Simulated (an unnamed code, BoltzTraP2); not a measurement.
**CsKF2 (invented, alpha-NaFeO2 type): band edges, effective masses and transport**

Aim: where do the bands of CsKF2 (invented, alpha-NaFeO2 type) have their extrema, how heavy are electrons and holes, and what Seebeck coefficient follows?

Program: the unnamed code. Level of theory: DFT PBE, scalar-relativistic, plane waves, PAW. Results are calculated unless marked as measured.

This is a report of a sequence of runs, with most program output left out.

## 1. Starting point

Symmetry: R-3m, No. 166, trigonal system. The conventional cell has a = 4.038 Å, b = 4.038 Å, c = 19.780 Å, α = 90.00°, β = 90.00°, γ = 120.00°. K has 6 F at 2.86 Å nearest. Nearest to Cs lie 6 F at 2.86 Å. Nearest to F lie 3 K at 2.86 Å and 3 Cs at 2.86 Å. Farther neighbours and most contacts between anions are not listed.

As a file:

```cif
data_structure
_symmetry_space_group_name_H-M 'R-3m:H'
_symmetry_Int_Tables_number 166
_cell_length_a 4.0376
_cell_length_b 4.0376
_cell_length_c 19.7800
_cell_angle_alpha 90.000
_cell_angle_beta 90.000
_cell_angle_gamma 120.000
_cell_volume 279.25
loop_
_atom_site_label
_atom_site_type_symbol
_atom_site_symmetry_multiplicity
_atom_site_Wyckoff_symbol
_atom_site_fract_x
_atom_site_fract_y
_atom_site_fract_z
_atom_site_occupancy
K1 K 3 a 0.00000 0.00000 0.00000 1
Cs1 Cs 3 b 0.66667 0.33333 0.83333 1
F1 F 6 c 0.33333 0.66667 0.91667 1
```

## 2. A first look on a coarse mesh

A coarse mesh with broad smearing shows cheaply whether there is a gap and how far the cell is from rest. The later settings follow from it.

File input.yaml:

```yaml
crystal:
  lattice:
    - [2.01879, 1.165549, 6.59334]
    - [-2.01879, 1.165549, 6.59334]
    - [0.0, -2.331098, 6.59334]
  atoms:
    - { symbol: K, position: [1.0, 0.0, 0.0] }
    - { symbol: Cs, position: [0.5, 0.5, 0.5] }
    - { symbol: F, position: [0.25, 0.25, 0.25] }
    - { symbol: F, position: [0.75, 0.75, 0.75] }
kpoints:
  mp_grid: { grid: [6, 6, 6] }
hamiltonian:
  xc: pbe
scf:
  occupations: { method: gaussian, width: 0.1 }
output:
  forces: true
  stress: true
  eigenvalues: true
```

The run is started by

```sh
dft run input.yaml --threads 2 --pin off --max-ram 5120MiB --backend cpu --events-out ev --progress --plain --runs-dir out
```

Elapsed: 2.3 s, on 2 threads of Intel Xeon Platinum 8488C (Sapphire Rapids), shared host; peak memory 0.43 GiB; 3.4 s of CPU time.

This step gave:

```yaml
free_energy: -8830.1894 eV
pressure: 1.899 GPa
energy_per_atom: -2207.5473 eV
volume_per_atom: 23.27 Å³
vbm_k: 0, -0.5, -0.5
cbm_k: 0, 0, 0
gap_on_the_ground_state_mesh: 5.546 eV
direct_gap_on_the_ground_state_mesh: 5.824 eV
```

Force by atom:

| atom | x (eV/Å) | y (eV/Å) | z (eV/Å) | size |
| --- | --- | --- | --- | --- |
| K1 | 0.000 | 0.000 | 0.000 | 0.000 |
| Cs2 | 0.000 | 0.000 | 0.000 | 0.000 |
| F3 | 0.000 | 0.000 | 0.750 | 0.750 |
| F4 | 0.000 | 0.000 | -0.750 | 0.750 |

The cell starts compressed (1.9 GPa), and the mesh shows a gap of 5.55 eV.

## 3. Rough relaxation

The start is far from rest, so a rough relaxation on the coarse mesh comes first.

input.yaml: that of step 2 with these lines changed.

```diff
@@ -20 +20,6 @@
   eigenvalues: true
+relax:
+  adjacent_minimum: "off"
+  f_tol: 0.05
+  max_steps: 80
+  cell: { stress_tol: 0.5 }
```

Run time: 5 s. Hardware: 2 threads; peak memory 0.46 GiB; 9.5 s of CPU time.

Step by step:

| step | energy less that of the first step (eV) | largest force component (eV/Å) | pressure (GPa) | volume (Å³) |
| --- | --- | --- | --- | --- |
| 1 | 0.0000 | 0.7496 | 1.90 | 93.08 |
| 2 | -0.1412 | 0.0541 | -0.26 | 96.53 |
| 3 | -0.1435 | 0.0059 | -0.08 | 96.05 |
| 4* | -0.1491 | 0.0059 | 0.05 | 96.05 |

Relaxation steps marked * repeat the geometry before them on a plane-wave basis chosen anew for their cell, so energy and pressure can jump there.

Forces are held to the 12 operations that the run works with; a distortion that breaks them can't arise in this run.

| conventional cell, symmetrised | before | after | change |
| --- | --- | --- | --- |
| a (Å) | 4.038 | 4.076 | +1.0 % |
| b (Å) | 4.038 | 4.076 | +1.0 % |
| c (Å) | 19.780 | 20.024 | +1.2 % |
| volume (Å³/atom) | 23.27 | 24.01 | +3.2 % |

The atoms that moved most (Å, as changes of fractional coordinates times the final cell):

| atom | dx | dy | dz | length |
| --- | --- | --- | --- | --- |
| F3 | 0.000 | 0.000 | 0.185 | 0.185 |
| F4 | 0.000 | 0.000 | -0.185 | 0.185 |

The relaxed structure:

```xyz
4
Lattice="2.0382 1.1768 6.6745 -2.0382 1.1768 6.6745 0.0000 -2.3535 6.6745" Properties=species:S:1:pos:R:3 pbc="T T T"
K     2.0382    1.1768    6.6745
Cs    0.0000    0.0000   10.0118
F     0.0000    0.0000    5.1906
F     0.0000    0.0000   14.8329
```

Numbers from this step:

- free energy: -8830.3385 eV
- pressure: 0.04504 GPa
- energy per atom: -2207.5846 eV
- volume per atom: 24.01 Å³
- gap on the ground-state mesh: 5.628 eV
- direct gap on the ground-state mesh: 5.674 eV

The relaxation ends with a largest force component of 0.0059 eV/Å and a pressure of 0.05 GPa.

## 4. Relaxing the structure

Band edges move by tens of meV for each per cent of volume, so cell and ions are relaxed before anything is read from the bands.

File input.yaml:

```yaml
crystal:
  lattice:
    - [2.0382231112, 1.1767686619, 6.6745024478]
    - [-2.0382231112, 1.1767686619, 6.6745024478]
    - [0.0, -2.3535373239, 6.6745024478]
  atoms:
    - { symbol: K, position: [1.0, 0.0, 0.0] }
    - { symbol: Cs, position: [0.5, 0.5, 0.5] }
    - { symbol: F, position: [0.2592262873, 0.2592262873, 0.2592262873] }
    - { symbol: F, position: [0.7407737127, 0.7407737127, 0.7407737127] }
kpoints:
  mp_grid: { grid: [9, 9, 9] }
hamiltonian:
  xc: pbe
scf:
  occupations: { method: gaussian, width: 0.02 }
output:
  forces: true
  stress: true
  eigenvalues: true
  write_density: true
  write_potential: true
  elf: true
  volumetric_format: npy
relax:
  adjacent_minimum: "off"
  f_tol: 0.005
  max_steps: 80
  cell: { stress_tol: 0.05 }
```

It took 19 s on 2 threads; peak memory 0.53 GiB.

The steps of the relaxation:

| step | energy less that of the first step (eV) | largest force component (eV/Å) | pressure (GPa) | volume (Å³) |
| --- | --- | --- | --- | --- |
| 1 | 0.0000 | 0.0059 | 0.05 | 96.05 |
| 2 | 0.0001 | 0.0089 | 0.00 | 96.25 |
| 3 | 0.0002 | 0.0062 | -0.04 | 96.34 |
| 4 | 0.0001 | 0.0001 | -0.01 | 96.25 |
| 5* | -0.0003 | 0.0000 | 0.00 | 96.25 |

Relaxation steps marked * repeat the geometry before them on a plane-wave basis chosen anew for their cell, so energy and pressure can jump there.

The run keeps the 12 symmetry operations that it works with, so distortions that break them were not tested.

| conventional cell, symmetrised | before | after | change |
| --- | --- | --- | --- |
| a (Å) | 4.076 | 4.071 | -0.1 % |
| b (Å) | 4.076 | 4.071 | -0.1 % |
| c (Å) | 20.024 | 20.116 | +0.5 % |
| volume (Å³/atom) | 24.01 | 24.06 | +0.2 % |

Final coordinates:

```cif
data_structure
_symmetry_space_group_name_H-M 'P 1'
_symmetry_Int_Tables_number 1
_cell_length_a 7.1052
_cell_length_b 7.1052
_cell_length_c 7.1052
_cell_angle_alpha 33.296
_cell_angle_beta 33.296
_cell_angle_gamma 33.296
_cell_volume 96.25
loop_
_atom_site_label
_atom_site_type_symbol
_atom_site_fract_x
_atom_site_fract_y
_atom_site_fract_z
_atom_site_occupancy
K1 K 0.00000 0.00000 0.00000 1
Cs2 Cs 0.50000 0.50000 0.50000 1
F3 F 0.25909 0.25909 0.25909 1
F4 F 0.74091 0.74091 0.74091 1
```

Numbers from this step:

```
free energy                         : -8830.3388 eV
pressure                            : 2.01e-4 GPa
energy per atom                     : -2207.5847 eV
volume per atom                     : 24.06 Å³
VBM k                               : 0, 0, 0.4444
direct gap on the ground-state mesh : 5.668 eV
```

Electrostatic potential energy in the ac plane of the conventional cell at fractional y = 0.000, with atoms of K and Cs and F within 0.2 Å of it. With pseudopotentials it is smooth inside the atoms' cores, unlike the true potential.

Values in eV, 24 rows by 14 columns, each cell a mean:
```
-25 -22 -13   0   5   8   8   9   8   7   4  -5 -17 -24
  4   5   6   7   8   9   9   9   9   9   8   7   5   4
  7   7   7   7   7   7   7   7   7   7   7   7   7   7
  7   7   6   5   4   2   0  -1   1   3   5   6   7   7
  8   8   8   6   5   3   1   0   2   4   6   7   8   8
-15 -10   3   9   8   7   7   6   7   8   9   8  -2 -13
-24 -19  -1   9   9   8   7   7   7   8   9   7  -9 -22
  9   9   9   8   7   6   5   4   5   6   7   9   9   9
  8   8   8   8   7   6   6   5   6   7   7   8   8   8
  7   7   8   8   8   9   9   9   9   9   8   8   8   7
 -6  -4   0   4   6   8   8   9   8   7   6   2  -2  -5
-17 -18 -19 -12   0   5   6   7   6   3  -4 -16 -19 -18
-18 -19 -17  -9   1   5   7   7   6   4  -2 -13 -18 -18
 -1   1   3   6   7   8   9   9   9   8   7   5   2   0
  8   8   8   8   8   8   8   8   8   8   8   8   8   8
  9   8   8   7   7   6   5   5   5   6   7   8   8   8
  6   8   9   8   7   6   5   5   5   6   8   9   9   7
-29 -25  -4   9   9   8   7   7   8   8   9   7 -14 -28
 -7  -2   7   9   8   7   6   6   6   7   8   9   3  -5
  8   8   7   6   4   2   0  -1   0   3   5   7   7   8
  7   7   6   6   5   3   1   1   2   4   5   6   7   7
  7   7   7   8   8   8   8   8   8   8   8   7   7   7
  0   2   4   6   8   9   9   9   9   9   7   6   3   1
-29 -27 -18  -2   5   7   8   9   8   7   3  -8 -23 -28
```
Columns run along a (4.1 Å; values clipped at the 3rd and 97th percentile), rows up along c (20.1 Å), edges of the conventional cell, whose origin can differ from the input's. Atoms in or near the plane, at fractional coordinates: K at (0.00, 0.00), Cs at (0.00, 0.50), F at (0.00, 0.26), F at (0.00, 0.74).

ELF in the ac plane of the conventional cell at fractional y = 0.000, with atoms of K and Cs and F within 0.2 Å of it. It is the smooth field of the valence electrons, not physical close to the nuclei.

Ten even steps from '_' (0.00) to '@' (0.86), each cell a mean:
```
@@@@%%++..__________--##@@@@
--::..____..::--::..____..--
__________..........________
______::++####%%##**==..____
::..__..--**%%%%##++::....::
%%%%##==..__......__::++##%%
%%%%%%++::__________--##%%%%
====::____..----::____..--==
____________......__________
..________..::::::..________
%%%%**==..__........::++##%%
--++@@@@##--____..++@@@@##==
++##@@@@**--____..==%%@@%%**
##**==::....::::..__..--++##
__________........__________
__________..::::..__________
**++--..__..::::::____::==**
##%%%%**::__________==##@@%%
####++--....::--::....==**##
..____::==##%%@@%%**--..__..
______::==++******++--..____
____________......__________
++==::____..::--::..__..--++
%%@@@@##::__________==%%@@@@
```
Columns run along a (4.1 Å), rows up along c (20.1 Å), edges of the conventional cell, whose origin can differ from the input's. Atoms in or near the plane, at fractional coordinates: K at (0.00, 0.00), Cs at (0.00, 0.50), F at (0.00, 0.26), F at (0.00, 0.74).

Valence density in the ac plane of the conventional cell at fractional y = 0.000, with atoms of K and Cs and F within 0.2 Å of it. It is the smooth field of the valence electrons, not physical close to the nuclei.

Values in units of 1e0 e/Å³, 24 rows by 14 columns, each cell a mean:
```
2.8 2.3 1.2 0.4 0.1 0.0 0.0 0.0 0.0 0.1 0.2 0.6 1.6 2.6
0.1 0.1 0.1 0.0 0.0 0.1 0.1 0.1 0.1 0.1 0.0 0.0 0.1 0.1
0.0 0.0 0.0 0.0 0.1 0.1 0.1 0.1 0.1 0.1 0.0 0.0 0.0 0.0
0.0 0.0 0.0 0.1 0.1 0.2 0.3 0.3 0.3 0.2 0.1 0.0 0.0 0.0
0.1 0.1 0.1 0.1 0.1 0.2 0.3 0.3 0.2 0.2 0.1 0.1 0.1 0.1
4.6 2.6 0.8 0.2 0.1 0.1 0.0 0.0 0.0 0.1 0.1 0.4 1.3 3.5
7.5 4.2 1.2 0.3 0.1 0.0 0.0 0.0 0.0 0.0 0.1 0.5 2.1 5.8
0.2 0.2 0.1 0.1 0.1 0.1 0.1 0.1 0.1 0.1 0.0 0.1 0.1 0.2
0.0 0.0 0.0 0.0 0.0 0.1 0.1 0.1 0.1 0.1 0.0 0.0 0.0 0.0
0.0 0.0 0.0 0.0 0.0 0.1 0.1 0.1 0.1 0.1 0.0 0.0 0.0 0.0
0.5 0.4 0.3 0.2 0.1 0.1 0.1 0.1 0.1 0.1 0.1 0.2 0.3 0.5
0.5 0.8 1.0 0.7 0.3 0.1 0.0 0.0 0.1 0.2 0.4 0.9 1.0 0.7
0.8 0.9 0.9 0.6 0.2 0.1 0.0 0.0 0.1 0.1 0.4 0.8 1.0 0.8
0.3 0.3 0.2 0.1 0.1 0.1 0.1 0.1 0.1 0.1 0.1 0.1 0.2 0.3
0.0 0.0 0.0 0.0 0.0 0.1 0.1 0.1 0.1 0.1 0.0 0.0 0.0 0.0
0.0 0.0 0.0 0.0 0.0 0.1 0.1 0.1 0.1 0.1 0.0 0.0 0.0 0.0
0.5 0.3 0.2 0.1 0.1 0.1 0.1 0.1 0.1 0.1 0.1 0.1 0.2 0.4
9.5 5.2 1.5 0.3 0.1 0.0 0.0 0.0 0.0 0.1 0.1 0.6 2.6 7.3
2.4 1.4 0.5 0.2 0.1 0.1 0.1 0.1 0.1 0.1 0.1 0.3 0.8 1.9
0.0 0.0 0.1 0.1 0.1 0.2 0.3 0.3 0.3 0.2 0.1 0.1 0.0 0.0
0.0 0.0 0.0 0.1 0.1 0.2 0.3 0.3 0.2 0.2 0.1 0.0 0.0 0.0
0.0 0.0 0.0 0.0 0.0 0.1 0.1 0.1 0.1 0.1 0.0 0.0 0.0 0.0
0.3 0.2 0.1 0.1 0.0 0.1 0.1 0.1 0.1 0.1 0.0 0.1 0.2 0.3
3.5 2.9 1.6 0.5 0.1 0.0 0.0 0.0 0.0 0.1 0.2 0.8 2.1 3.3
```
Columns run along a (4.1 Å), rows up along c (20.1 Å), edges of the conventional cell, whose origin can differ from the input's. Atoms in or near the plane, at fractional coordinates: K at (0.00, 0.00), Cs at (0.00, 0.50), F at (0.00, 0.26), F at (0.00, 0.74).

## 5. Tight relaxation

The runs that follow take small differences, which need a base closer to rest than an ordinary relaxation gives.

File input.yaml:

```yaml
crystal:
  lattice:
    - [2.0356044534, 1.1752567791, 6.7051907742]
    - [-2.0356044534, 1.1752567791, 6.7051907742]
    - [0.0, -2.3505135582, 6.7051907742]
  atoms:
    - { symbol: K, position: [1.0, 0.0, 0.0] }
    - { symbol: Cs, position: [0.5, 0.5, 0.5] }
    - { symbol: F, position: [0.2590929265, 0.2590929265, 0.2590929265] }
    - { symbol: F, position: [0.7409070735, 0.7409070735, 0.7409070735] }
kpoints:
  mp_grid: { grid: [9, 9, 9] }
hamiltonian:
  xc: pbe
scf:
  occupations: { method: fixed }
output:
  forces: true
  stress: true
  eigenvalues: true
relax:
  adjacent_minimum: "off"
  f_tol: 0.001
  max_steps: 60
  cell: { stress_tol: 0.01 }
```

It took 12 s on 2 threads; peak memory 0.54 GiB; 23 s of CPU time.

Little changed from the start: no atom moved by 0.005 Å and no cell edge by 0.1 %.

This step gave:

* pressure: -1.18e-4 GPa
* gap on the ground-state mesh: 5.629 eV

## 6. Band mesh and path

A mesh of 18×18×18 points at fixed density shows where the extrema lie and feeds the interpolation.

File input.yaml:

```yaml
crystal:
  lattice:
    - [2.0350709068, 1.1749487358, 6.7087737481]
    - [-2.0350709068, 1.1749487358, 6.7087737481]
    - [0.0, -2.3498974717, 6.7087737481]
  atoms:
    - { symbol: K, position: [1.0, 0.0, 0.0] }
    - { symbol: Cs, position: [0.5, 0.5, 0.5] }
    - { symbol: F, position: [0.2590858257, 0.2590858257, 0.2590858257] }
    - { symbol: F, position: [0.7409141743, 0.7409141743, 0.7409141743] }
kpoints:
  mp_grid: { grid: [9, 9, 9] }
  band_path:
    path:
      - [[0.0, 0.0, 0.0], [0.5, 0.5, 0.5], [0.81288489, 0.18711511, 0.5]]
      - [[0.5, -0.18711511, 0.18711511], [0.5, 0.0, 0.0], [0.0, 0.0, 0.0], [0.34355756, -0.34355756, 0.0]]
      - [[0.65644244, 0.0, 0.34355756], [0.5, 0.0, 0.5], [0.0, 0.0, 0.0]]
    npoints: 8
hamiltonian:
  xc: pbe
scf:
  occupations: { method: gaussian, width: 0.01 }
  n_extra_bands: 10
output:
  eigenvalues: true
  boltztrap: { nscf_kmesh: [18, 18, 18] }
checkpoint:
  read: start.run
  write: ck
  compress: false
  write_wavefunctions: false
  write_every: 100000
```

Run time: 22 s. Hardware: 2 threads; peak memory 0.9 GiB.

This step gave:

* free energy: -8830.3389 eV

The electronic bands at the labelled points (eV, zero at the Fermi level of the run; v1 is the highest filled band, c1 the lowest empty one):

| point | v4 | v3 | v2 | v1 | c1 | c2 | c3 | c4 |
| --- | --- | --- | --- | --- | --- | --- | --- | --- |
| Γ | -3.23 | -2.91 | -2.91 | -2.85 | 2.81 | 4.33 | 6.06 | 6.06 |
| halfway | -3.19 | -2.96 | -2.96 | -2.96 | 3.18 | 4.35 | 6.14 | 6.14 |
| T | -3.08 | -3.08 | -3.07 | -3.07 | 3.66 | 4.56 | 5.32 | 6.23 |
| halfway | -3.12 | -3.07 | -2.86 | -2.85 | 4.48 | 4.90 | 5.31 | 5.43 |
| H2 | -3.19 | -2.97 | -2.86 | -2.86 | 4.82 | 5.51 | 5.84 | 6.60 |
| jump to H0 | -3.19 | -2.97 | -2.86 | -2.86 | 4.82 | 5.51 | 5.84 | 6.60 |
| halfway | -3.21 | -2.90 | -2.88 | -2.85 | 4.46 | 5.82 | 5.90 | 6.47 |
| L | -3.14 | -3.08 | -2.96 | -2.82 | 3.76 | 5.67 | 6.16 | 6.50 |
| halfway | -3.17 | -2.95 | -2.94 | -2.91 | 4.06 | 4.55 | 5.63 | 6.69 |
| Γ | -3.23 | -2.91 | -2.91 | -2.85 | 2.81 | 4.33 | 6.06 | 6.06 |
| halfway | -3.16 | -2.96 | -2.93 | -2.90 | 4.52 | 4.80 | 5.23 | 6.69 |
| S0 | -3.20 | -2.94 | -2.86 | -2.85 | 4.91 | 5.58 | 5.70 | 6.79 |
| jump to S2 | -3.20 | -2.94 | -2.86 | -2.85 | 4.91 | 5.58 | 5.70 | 6.79 |
| halfway | -3.20 | -2.95 | -2.87 | -2.83 | 3.94 | 5.44 | 5.99 | 6.67 |
| F | -3.23 | -2.88 | -2.86 | -2.81 | 3.48 | 5.32 | 5.62 | 7.41 |
| halfway | -3.12 | -3.10 | -3.02 | -2.95 | 4.04 | 4.65 | 5.61 | 6.51 |
| Γ | -3.23 | -2.91 | -2.91 | -2.85 | 2.81 | 4.33 | 6.06 | 6.06 |

On this path the gap is indirect, 5.62 eV, with the valence top at F and the conduction bottom at Γ. The least direct gap is 5.67 eV.

## 7. Locating the extrema

An extremum need not lie on a mesh point. Small steps around each candidate give slope and curvature, and a Newton step moves towards the true extremum.

input.yaml, the sections that differ from step 6:

```yaml
kpoints:
  mp_grid: { grid: [9, 9, 9] }
output:
  eigenvalues: true
  eigenstates:
    kpoints:
      - [0.055555556, 0.055555556, 0.444444444]
      - [0.071837162, 0.039273949, 0.444444444]
      - [0.064955745, 0.064955745, 0.425644065]
      - [0.109229171, 0.109229171, 0.49811806]
      - [0.073715328, 0.050689659, 0.431150568]
      - [0.060421452, 0.037395783, 0.45773832]
      - [0.105021367, 0.081995699, 0.482397422]
      - [0.029115412, 0.006089744, 0.406491467]
      - [0.100155471, 0.100155471, 0.469103546]
      - [0.024249516, 0.024249516, 0.393197591]
      - [0.039273949, 0.071837162, 0.444444444]
      - [0.046155366, 0.046155366, 0.463244824]
      - [0.00188194, 0.00188194, 0.390770829]
      - [0.037395783, 0.060421452, 0.45773832]
      - [0.050689659, 0.073715328, 0.431150568]
      - [0.006089744, 0.029115412, 0.406491467]
      - [0.081995699, 0.105021367, 0.482397422]
      - [0.01095564, 0.01095564, 0.419785343]
      - [0.086861595, 0.086861595, 0.495691298]
# crystal, hamiltonian, scf, checkpoint: as in step 6
```

Run time: 4.1 s. Hardware: 2 threads; peak memory 0.49 GiB.

## 8. Locating the extrema

input.yaml, the sections that differ from step 7:

```yaml
output:
  eigenvalues: true
  eigenstates:
    kpoints:
      - [0.014626006, 0.014626006, 0.417213774]
      - [0.020053208, 0.009198804, 0.417213774]
      - [0.017759403, 0.017759403, 0.410946981]
      - [0.032517212, 0.032517212, 0.43510498]
      - [0.020679264, 0.013004041, 0.412782483]
      - [0.016247972, 0.008572749, 0.421645066]
      - [0.03111461, 0.023439387, 0.429864767]
      - [0.005812625, -0.001862598, 0.404562782]
      - [0.029492645, 0.029492645, 0.425433475]
      - [0.00419066, 0.00419066, 0.40013149]
      - [0.009198804, 0.020053208, 0.417213774]
      - [0.01149261, 0.01149261, 0.423480568]
      - [-0.003265199, -0.003265199, 0.399322569]
      - [0.008572749, 0.016247972, 0.421645066]
      - [0.013004041, 0.020679264, 0.412782483]
      - [-0.001862598, 0.005812625, 0.404562782]
      - [0.023439387, 0.03111461, 0.429864767]
      - [-0.000240632, -0.000240632, 0.408994074]
      - [0.025061353, 0.025061353, 0.434296059]
# crystal, kpoints, hamiltonian, scf, checkpoint: as in step 7
```

It took 4.1 s on 2 threads; peak memory 0.51 GiB; 7.9 s of CPU time.

[end of part 1 of 2]

[Launcher and loader lines and one remark on files are left out of these logs.]

[Logs are printed without paths, hosts, clocks, repeated set-up lines and the standing remarks that a program may print on its own settings, such as how far it seeks lower states.]

[Hosts, paths, dates, database ids (printed as entryN), source tags and the programs' standing remarks are cut or masked in the printed files.]
